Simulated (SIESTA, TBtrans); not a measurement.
# Green-function transport: 1,9-nonanedithiolate between adatoms on two Pt(111) faces, 3 x 3 cell, part 2 of 2

Aim: how much does the transmission of 1,9-nonanedithiolate between adatoms on two Pt(111) faces, 3 x 3 cell hang on the level of theory, and what does each level cost? The current runs along the third cell vector; the first and last atoms are layers of the leads.

SIESTA 5.4.2 and TBtrans 5.4.2; PBE, numerical atomic orbitals (DZP), PseudoDojo norm-conserving files converted to PSML; other levels are named step by step (the session's first sound run).

So far. Step 2 (Bulk run of the lead): SIESTA lists orbital radii in bohr. The longest on the lead's atoms, 6.39 bohr, is 3.38 Å, so two such orbitals overlap up to 6.77 Å; the nearest atoms of layers two apart are 9.31 Å apart. The projectors of the pseudopotentials let the Hamiltonian reach a little farther than the overlap. Step 3 (The junction at zero bias, case PBE, DZP): This run is periodic; the leads' self-energies come in only at the next step.

## 4. T(E) at 0 V, case PBE, DZP

This step: PBE, numerical atomic orbitals (DZP), PseudoDojo norm-conserving files converted to PSML; Hamiltonian of the periodic cell between leads' self-energies (TBtrans 5.4.2).

With the Hamiltonian fixed, the transmission follows on an energy grid along the real axis; no further self-consistency is needed.

Input file TBT.fdf:

```
TS.Voltage 0 eV
TBT.HS DEV.TSHS
%block TBT.k
  4 0 0 0.0
  0 4 0 0.0
  0 0 1 0.0
%endblock TBT.k
%block TBT.Contour.line
  from -1.02 eV to 1.02 eV
  delta 0.04 eV
  method mid-rule
%endblock TBT.Contour.line
TBT.T.Bulk true
TBT.DOS.Gf true
TBT.T.Eig 3
TBT.Elecs.Eta 0.0001 eV
%include DEV.fdf
```

Started as:

```
$ OMP_NUM_THREADS=1 mpirun -n 4 tbtrans TBT.fdf > dzp.tbt0.out
```

The program printed:

```text
[set-up: chosen lines alone; mixer, timer, moment and ruler lines and repeats of a warning are left out throughout]
                           *  WELCOME TO TBtrans  *
reinit: Reading from file TBT.fdf
reinit: System Label: DEV
tbt: Number of transport k-points = 10
tbt: Electronic temperature (reference)             =  300.0000 K
tbt: No applied bias
tbt:           >> Electrodes <<
tbt: >> Left
tbt:   Chemical shift                               =    0.000000 eV
tbt:   Electronic temperature                       =  300.000000 K
tbt:   Electrode self-energy imaginary Eta          =  0.1000E-03 eV
tbt: >> Right
tbt:   Chemical shift                               =    0.000000 eV
tbt:   Electronic temperature                       =  300.000000 K
tbt:   Electrode self-energy imaginary Eta          =  0.1000E-03 eV
ts:              >> TBtrans contour <<
 Left principal cell is perfect!
 Right principal cell is perfect!
Region (49): [A]-device
  [ 28 -- 76 ]
  [ 1 -- 27 ]
  [ 28 -- 38 ]
  [ 77 -- 103 ]
  [ 58 -- 76 ]
Region (4): [TRI] device region
tbt: [memory] sum of electrode and sparse: 62.735 MB
tbt: Estimated file size of DEV.TBT.nc: 3.216 MB
[...]
Currents (ensure entire Fermi function window):
Left -> Right, V [V] / I [A]:  0.00000     V /  0.00000     A
Left -> Right, V [V] / P [W]:  0.00000     V /  0.00000     W
```

It took 33 min on 4 MPI ranks of Arm Neoverse V1, shared host; peak memory 0.7 GiB.

This step gave:

- transmission at the Fermi level: 1.79e-4
- open channels of the lead: 16.23
- conductance: 1.69e-4 G₀

One spin. The transmission by energy, zero at the Fermi level:

energy (eV), transmission and a bar:
```
   -1.000    0.00011 ###############
   -0.920    0.00013 ###################
   -0.880    0.00012 #################
   -0.800    0.00012 ################
   -0.720    0.00011 ##############
   -0.640    0.00013 ##################
   -0.600    0.00013 ###################
   -0.520    0.00016 #######################
   -0.440    0.00015 #####################
   -0.360    0.00016 ######################
   -0.320    0.00018 ##########################
   -0.240    0.00021 ##############################
   -0.160    0.00020 #############################
   -0.120    0.00019 ###########################
   -0.040    0.00016 #######################
    0.000    0.00018 ##########################
    0.040    0.00017 #########################
    0.120    0.00011 ###############
    0.160    0.00009 #############
    0.240    0.00007 #########
    0.320    0.00005 ######
    0.360    0.00004 #####
    0.440    0.00004 ###
    0.520    0.00004 ####
    0.600    0.00003 ###
    0.640    0.00003 ##
    0.720    0.00002 ##
    0.800    0.00002 #
    0.880    0.00002 
    0.920    0.00002 
    1.000    0.00001
```

At the mean Fermi level; k in fractions of b1, b2. Transmission by k:

```tsv
k1	k2	weight	t
-0.25	-2.38e-17	0.125	1.39e-4
0	0	0.0625	6.21e-5
0.5	4.75e-17	0.0625	1.12e-4
-0.25	0.25	0.125	2.40e-4
0	0.25	0.125	1.37e-4
0.25	0.25	0.125	1.63e-4
0.5	0.25	0.125	2.73e-4
-0.25	0.5	0.125	2.43e-4
0	0.5	0.0625	1.51e-4
0.5	0.5	0.0625	1.57e-4
```

One spin. Table of open channels of the lead by energy, zero at the Fermi level:

```tsv
energy (eV)	open channels of the lead
-1.000	16.8
-0.920	15.7
-0.880	16.5
-0.800	14.6
-0.720	13.9
-0.640	13.9
-0.600	14.6
-0.520	13.9
-0.440	16.8
-0.360	16.5
-0.320	17.2
-0.240	17.6
-0.160	18.5
-0.120	18.5
-0.040	16.6
0.000	16.2
0.040	13.2
0.120	11.8
0.160	11.1
0.240	9.18
0.320	7.68
0.360	7.68
0.440	8.98
0.520	7.68
0.600	6.93
0.640	6.19
0.720	6.19
0.800	5.81
0.880	5.81
0.920	5.81
1.000	5.81
```

The eigenchannel transmission by energy, zero at the Fermi level:

```tsv
energy (eV)	channel 1	channel 2
-1.000	8.2e-5	2.7e-5
-0.920	1.0e-4	3.0e-5
-0.880	9.0e-5	3.3e-5
-0.800	8.8e-5	3.1e-5
-0.720	7.6e-5	2.9e-5
-0.640	9.3e-5	3.3e-5
-0.600	1.0e-4	3.0e-5
-0.520	1.3e-4	2.7e-5
-0.440	1.2e-4	2.2e-5
-0.360	1.3e-4	2.2e-5
-0.320	1.6e-4	2.0e-5
-0.240	1.9e-4	1.4e-5
-0.160	1.9e-4	1.0e-5
-0.120	1.8e-4	9.6e-6
-0.040	1.5e-4	7.1e-6
0.000	1.7e-4	6.7e-6
0.040	1.7e-4	6.1e-6
0.120	1.1e-4	5.1e-6
0.160	9.0e-5	4.4e-6
0.240	6.8e-5	3.1e-6
0.320	4.8e-5	1.7e-6
0.360	4.2e-5	1.2e-6
0.440	3.5e-5	6.7e-7
0.520	3.6e-5	4.4e-7
0.600	3.3e-5	3.5e-7
0.640	2.9e-5	3.1e-7
0.720	2.4e-5	2.7e-7
0.800	1.9e-5	2.2e-7
0.880	1.7e-5	1.9e-7
0.920	1.5e-5	1.8e-7
1.000	1.4e-5	1.6e-7
```

The conductance is 1.7e-4 G0. The largest eigenchannels at the Fermi level pass 1.7e-4 and 6.7e-6 (means over the transverse mesh). By hand: With G0 = 2e²/h = 77.48 µS, G = 1.7e-4 × 77.48 µS = 0.0131 µS, a resistance of 76.5 MΩ a cell.

## 5. Self-consistent junction, 0 V, case basis SZP

This step: PBE, numerical atomic orbitals (SZP), PseudoDojo norm-conserving files converted to PSML; periodic run of the junction (SIESTA 5.4.2).

Changed here: basis SZP. A smaller basis is cheaper as a rule and a larger one more complete; the conductance shows what that is worth. The electrode was run again at this level first.

Input file DEV.fdf:

```
SystemLabel DEV
NumberOfAtoms 103
NumberOfSpecies 4
%block ChemicalSpeciesLabel
  1 78 Pt
  2 16 S
  3 1 H
  4 6 C
%endblock ChemicalSpeciesLabel
LatticeConstant 1.0 Ang
%block LatticeVectors
  8.421642 0.000000 0.000000
  4.210821 7.293356 0.000000
  0.000000 0.000000 34.309944
%endblock LatticeVectors
AtomicCoordinatesFormat Ang
%block AtomicCoordinatesAndAtomicSpecies
  0.000000 0.000000 1.146040 1
  1.403607 2.431119 1.146040 1
  2.807214 4.862237 1.146040 1
  2.807214 0.000000 1.146040 1
  4.210821 2.431119 1.146040 1
  5.614428 4.862237 1.146040 1
  5.614428 0.000000 1.146040 1
  7.018035 2.431119 1.146040 1
  8.421642 4.862237 1.146040 1
  1.403607 0.810373 3.438121 1
  2.807214 3.241491 3.438121 1
  4.210821 5.672610 3.438121 1
  4.210821 0.810373 3.438121 1
  5.614428 3.241491 3.438121 1
  7.018035 5.672610 3.438121 1
  7.018035 0.810373 3.438121 1
  8.421642 3.241491 3.438121 1
  9.825249 5.672610 3.438121 1
  2.807214 1.620746 5.730201 1
  4.210821 4.051864 5.730201 1
  5.614428 6.482983 5.730201 1
  5.614428 1.620746 5.730201 1
  7.018035 4.051864 5.730201 1
  8.421642 6.482983 5.730201 1
  8.421642 1.620746 5.730201 1
  9.825249 4.051864 5.730201 1
  11.228856 6.482983 5.730201 1
  4.210821 2.431119 7.793074 1
  5.325382 4.374430 8.502703 2
  7.396948 5.211881 9.368673 3
[... 67 atom lines left out ...]
  5.614428 1.620746 33.163904 1
  7.018035 4.051864 33.163904 1
  8.421642 6.482983 33.163904 1
  8.421642 1.620746 33.163904 1
  9.825249 4.051864 33.163904 1
  11.228856 6.482983 33.163904 1
%endblock AtomicCoordinatesAndAtomicSpecies
XC.Functional GGA
XC.Authors PBE
PAO.BasisSize SZP
PAO.EnergyShift 0.01 Ry
PAO.SplitNorm 0.15
Mesh.Cutoff 300 Ry
ElectronicTemperature 300 K
Spin non-polarized
MaxSCFIterations 200
SCF.MustConverge true
SCF.DM.Tolerance 0.0001
SCF.H.Tolerance 0.001 eV
SCF.Mixer.Method Pulay
SCF.Mixer.Weight 0.05
SCF.Mixer.History 10
WriteMullikenPop 1
%block kgrid.MonkhorstPack
  4 0 0 0.0
  0 4 0 0.0
  0 0 2 0.0
%endblock kgrid.MonkhorstPack
%block TS.Elecs
  Left
  Right
%endblock TS.Elecs
%block TS.Elec.Left
  HS ELEC.TSHS
  chemical-potential Left
  semi-inf-direction -A3
  electrode-position 1
  bulk false
  Eta 0.0001 eV
  Out-of-core true
  tbt.Out-of-core false
%endblock TS.Elec.Left
%block TS.Elec.Right
  HS ELEC.TSHS
  chemical-potential Right
  semi-inf-direction +A3
  electrode-position end -1
  bulk false
  Eta 0.0001 eV
  Out-of-core true
  tbt.Out-of-core false
%endblock TS.Elec.Right
%block TS.ChemPots
  Left
  Right
%endblock TS.ChemPots
%block TS.ChemPot.Left
  mu V/2
  contour.eq
    begin
      C-Left
      T-Left
    end
%endblock TS.ChemPot.Left
%block TS.Contour.C-Left
  part circle
  from -120.0 eV + V/2 to -10 kT + V/2
  points 40
  method g-legendre
%endblock TS.Contour.C-Left
%block TS.Contour.T-Left
  part tail
  from prev to inf
  points 10
  method g-fermi
%endblock TS.Contour.T-Left
%block TS.ChemPot.Right
  mu -V/2
  contour.eq
    begin
      C-Right
      T-Right
    end
%endblock TS.ChemPot.Right
%block TS.Contour.C-Right
  part circle
  from -120.0 eV - V/2 to -10 kT - V/2
  points 40
  method g-legendre
%endblock TS.Contour.C-Right
%block TS.Contour.T-Right
  part tail
  from prev to inf
  points 10
  method g-fermi
%endblock TS.Contour.T-Right
TS.Elecs.Neglect.Principal true
TS.Contours.Eq.Pole 2.5 eV
%block TS.Contours.nEq
  neq
%endblock TS.Contours.nEq
%block TS.Contour.nEq.neq
  part line
  from -|V|/2 - 5 kT to |V|/2 + 5 kT
  delta 0.02 eV
  method mid-rule
%endblock TS.Contour.nEq.neq
SaveElectrostaticPotential true
DM.UseSaveDM true
SolutionMethod diagon
TS.HS.Save true
```

Started as:

```
$ OMP_NUM_THREADS=1 mpirun -n 4 siesta DEV.fdf > szp.scf0.out
```

The program printed:

```text
[...]
initatomlists: Number of atoms, orbitals, and projectors:    103  1133  2566
siesta: k-grid: Number of k-points = 23
Attempting to read DM from file... Failed...
InitMesh: MESH = 80 x 80 x 360 = 2304000
[...]
iscf     Eharris(eV)        E_KS(eV)     FreeEng(eV)     dDmax    Ef(eV) dHmax(eV)
[...]
scf:   32  -265200.358338  -265200.358331  -265200.709466  0.000033 -3.375239  0.003197
   scf:   33  -265200.358322  -265200.358326  -265200.709467  0.000048 -3.375195  0.001888
   scf:   34  -265200.358316  -265200.358321  -265200.709468  0.000026 -3.375162  0.001559
   scf:   35  -265200.358313  -265200.358317  -265200.709468  0.000016 -3.375199  0.000662
[...]
SCF Convergence by DM+H criterion
max |DM_out - DM_in|         :     0.0000161786
max |H_out - H_in|      (eV) :     0.0006622649
SCF cycle converged after 35 iterations
siesta:         Total = -265200.358317
siesta:         Fermi =      -3.375199
dhscf: Vacuum level (max, mean) =    1.733023    1.086025 eV
Job completed
```

Run time: 28 min. Hardware: 4 MPI ranks; peak memory 1.6 GiB.

This step gave:

```
free energy  : -265200.7095 eV
Fermi energy : -3.375 eV
orbitals     : 1133
```

The largest force on an atom between the electrode layers is 2.6 eV/Å, so this geometry lies well off its minimum at this level.

## 6. Transmission at zero bias, case basis SZP

This step: PBE, numerical atomic orbitals (SZP), PseudoDojo norm-conserving files converted to PSML; Hamiltonian of the periodic cell between leads' self-energies (TBtrans 5.4.2).

TBT.fdf is that of step 4.

Started as:

```
$ OMP_NUM_THREADS=1 mpirun -n 4 tbtrans TBT.fdf > szp.tbt0.out
```

The program printed:

```text
[set-up: chosen lines alone; mixer, timer, moment and ruler lines and repeats of a warning are left out throughout]
                           *  WELCOME TO TBtrans  *
reinit: Reading from file TBT.fdf
reinit: System Label: DEV
tbt: Number of transport k-points = 10
tbt: Electronic temperature (reference)             =  300.0000 K
tbt: No applied bias
tbt:           >> Electrodes <<
tbt: >> Left
tbt:   Chemical shift                               =    0.000000 eV
tbt:   Electronic temperature                       =  300.000000 K
[...]
tbt:   Electronic temperature                       =  300.000000 K
tbt:   Electrode self-energy imaginary Eta          =  0.1000E-03 eV
ts:              >> TBtrans contour <<
 Left principal cell is perfect!
 Right principal cell is perfect!
Region (49): [A]-device
  [ 28 -- 76 ]
  [ 1 -- 27 ]
  [ 28 -- 38 ]
  [ 77 -- 103 ]
  [ 58 -- 76 ]
Region (4): [TRI] device region
tbt: [memory] sum of electrode and sparse: 33.767 MB
tbt: Estimated file size of DEV.TBT.nc: 2.229 MB
[...]
Currents (ensure entire Fermi function window):
Left -> Right, V [V] / I [A]:  0.00000     V /  0.00000     A
Left -> Right, V [V] / P [W]:  0.00000     V /  0.00000     W
```

Wall time 9.6 min (4 MPI ranks); peak memory 0.43 GiB.

Numbers from this step:

```
transmission at the Fermi level : 1.01e-4
conductance                     : 9.71e-5 G₀
```

One spin. Transmission against energy, zero at the Fermi level:

```tsv
energy (eV)	transmission
-1.000	5.2e-5
-0.920	7.6e-5
-0.880	5.7e-5
-0.800	6.2e-5
-0.720	5.2e-5
-0.640	6.2e-5
-0.600	6.8e-5
-0.520	7.9e-5
-0.440	7.3e-5
-0.360	8.3e-5
-0.320	9.6e-5
-0.240	1.1e-4
-0.160	1.1e-4
-0.120	1.1e-4
-0.040	9.7e-5
0.000	1.0e-4
0.040	9.8e-5
0.120	6.4e-5
0.160	5.5e-5
0.240	4.1e-5
0.320	2.9e-5
0.360	2.5e-5
0.440	1.9e-5
0.520	1.9e-5
0.600	2.2e-5
0.640	2.1e-5
0.720	1.7e-5
0.800	1.4e-5
0.880	1.2e-5
0.920	1.1e-5
1.000	1.0e-5
```

The conductance is 9.7e-5 G0, 0.58 times that of the case PBE, DZP. The largest eigenchannels at the Fermi level pass 9.8e-5 and 3.4e-6 (means over the transverse mesh).

## 7. Levels compared

This step: transmission of one junction over levels of basis, functional and code, with cost (SIESTA post-processed).

The levels are set side by side. They share one geometry, unless a row names other leads, so they differ by the settings that each row names.

Times from shared hosts. Ladder, by row:

```tsv
level	program	T at E_F, sum over listed spins	conductance (G0)	r.m.s. of T(E) from the first row	core-minutes, all zero-bias steps
PBE, DZP	TBtrans	1.79e-4	1.69e-4	0	414.8
basis SZP	TBtrans	1.01e-4	9.71e-5	5.42e-5	158.6
```

1e-10 stands for smaller values and for energies where a level's lead has no channel. Table of transmission by energy, zero at the Fermi level:

```tsv
energy (eV)	PBE, DZP	basis SZP
-1.000	1.1e-4	5.2e-5
-0.920	1.3e-4	7.6e-5
-0.880	1.2e-4	5.7e-5
-0.800	1.2e-4	6.2e-5
-0.720	1.1e-4	5.2e-5
-0.640	1.3e-4	6.2e-5
-0.600	1.3e-4	6.8e-5
-0.520	1.6e-4	7.9e-5
-0.440	1.5e-4	7.3e-5
-0.360	1.6e-4	8.3e-5
-0.320	1.8e-4	9.6e-5
-0.240	2.1e-4	1.1e-4
-0.160	2.0e-4	1.1e-4
-0.120	1.9e-4	1.1e-4
-0.040	1.6e-4	9.7e-5
0.000	1.8e-4	1.0e-4
0.040	1.7e-4	9.8e-5
0.120	1.1e-4	6.4e-5
0.160	9.4e-5	5.5e-5
0.240	7.1e-5	4.1e-5
0.320	5.0e-5	2.9e-5
0.360	4.4e-5	2.5e-5
0.440	3.6e-5	1.9e-5
0.520	3.6e-5	1.9e-5
0.600	3.3e-5	2.2e-5
0.640	2.9e-5	2.1e-5
0.720	2.4e-5	1.7e-5
0.800	2.0e-5	1.4e-5
0.880	1.7e-5	1.2e-5
0.920	1.6e-5	1.1e-5
1.000	1.4e-5	1.0e-5
```

## 8. What came out

- conductance, PBE, DZP: 1.7e-4 G₀
- conductance, basis SZP: 9.7e-5 G₀

The conductance is 1.7e-4 G0 by PBE, DZP and spans 9.7e-5 (basis SZP) to 1.7e-4 G0 (PBE, DZP) over the 2 levels of the ladder counted here; side tests aren't counted. So the choice matters moderately. Among rungs that give a conductance the cost spans 159 to 415 core-minutes on shared hosts, where costs within about 30 % count as alike and the number of cycles enters too; no other level comes within 10 % of the conductance by PBE, DZP. The geometry stands as built, unrelaxed; at zero bias the first case bears forces up to 1.6 eV/Å on atoms away from the electrode layers. Semilocal functionals misplace molecular levels, as a rule towards the Fermi level. The lower face lies in the electrode layer itself, so the junction's own Hamiltonian is kept there and the leads enter by their self-energies alone. The chain is not all-trans: it holds at least one gauche torsion along the backbone. In the case PBE, DZP T(E) doesn't run one way near the Fermi level; it lies from 1.4e-4 to 1.8e-4 within 0.08 eV. The transverse mesh and the energy step were not refined, so the conductance is not shown to be converged. Spin-orbit coupling is left out. Of the session's 7 records, 1 is not shown: repeated electrode runs and relaxations, cycles of the same form as earlier ones, some side tests of settings, or summaries that rest on unsound runs.

[Logs are printed without paths, hosts, clocks, repeated set-up lines and the standing remarks that a program may print on its own settings, such as how far it seeks lower states.]

[Hosts, paths, dates, database ids (printed as entryN), source tags and the programs' standing remarks are cut or masked in the printed files.]

[The hand estimate by Mott's formula is printed only where it lies within 25 % of the full integral.]
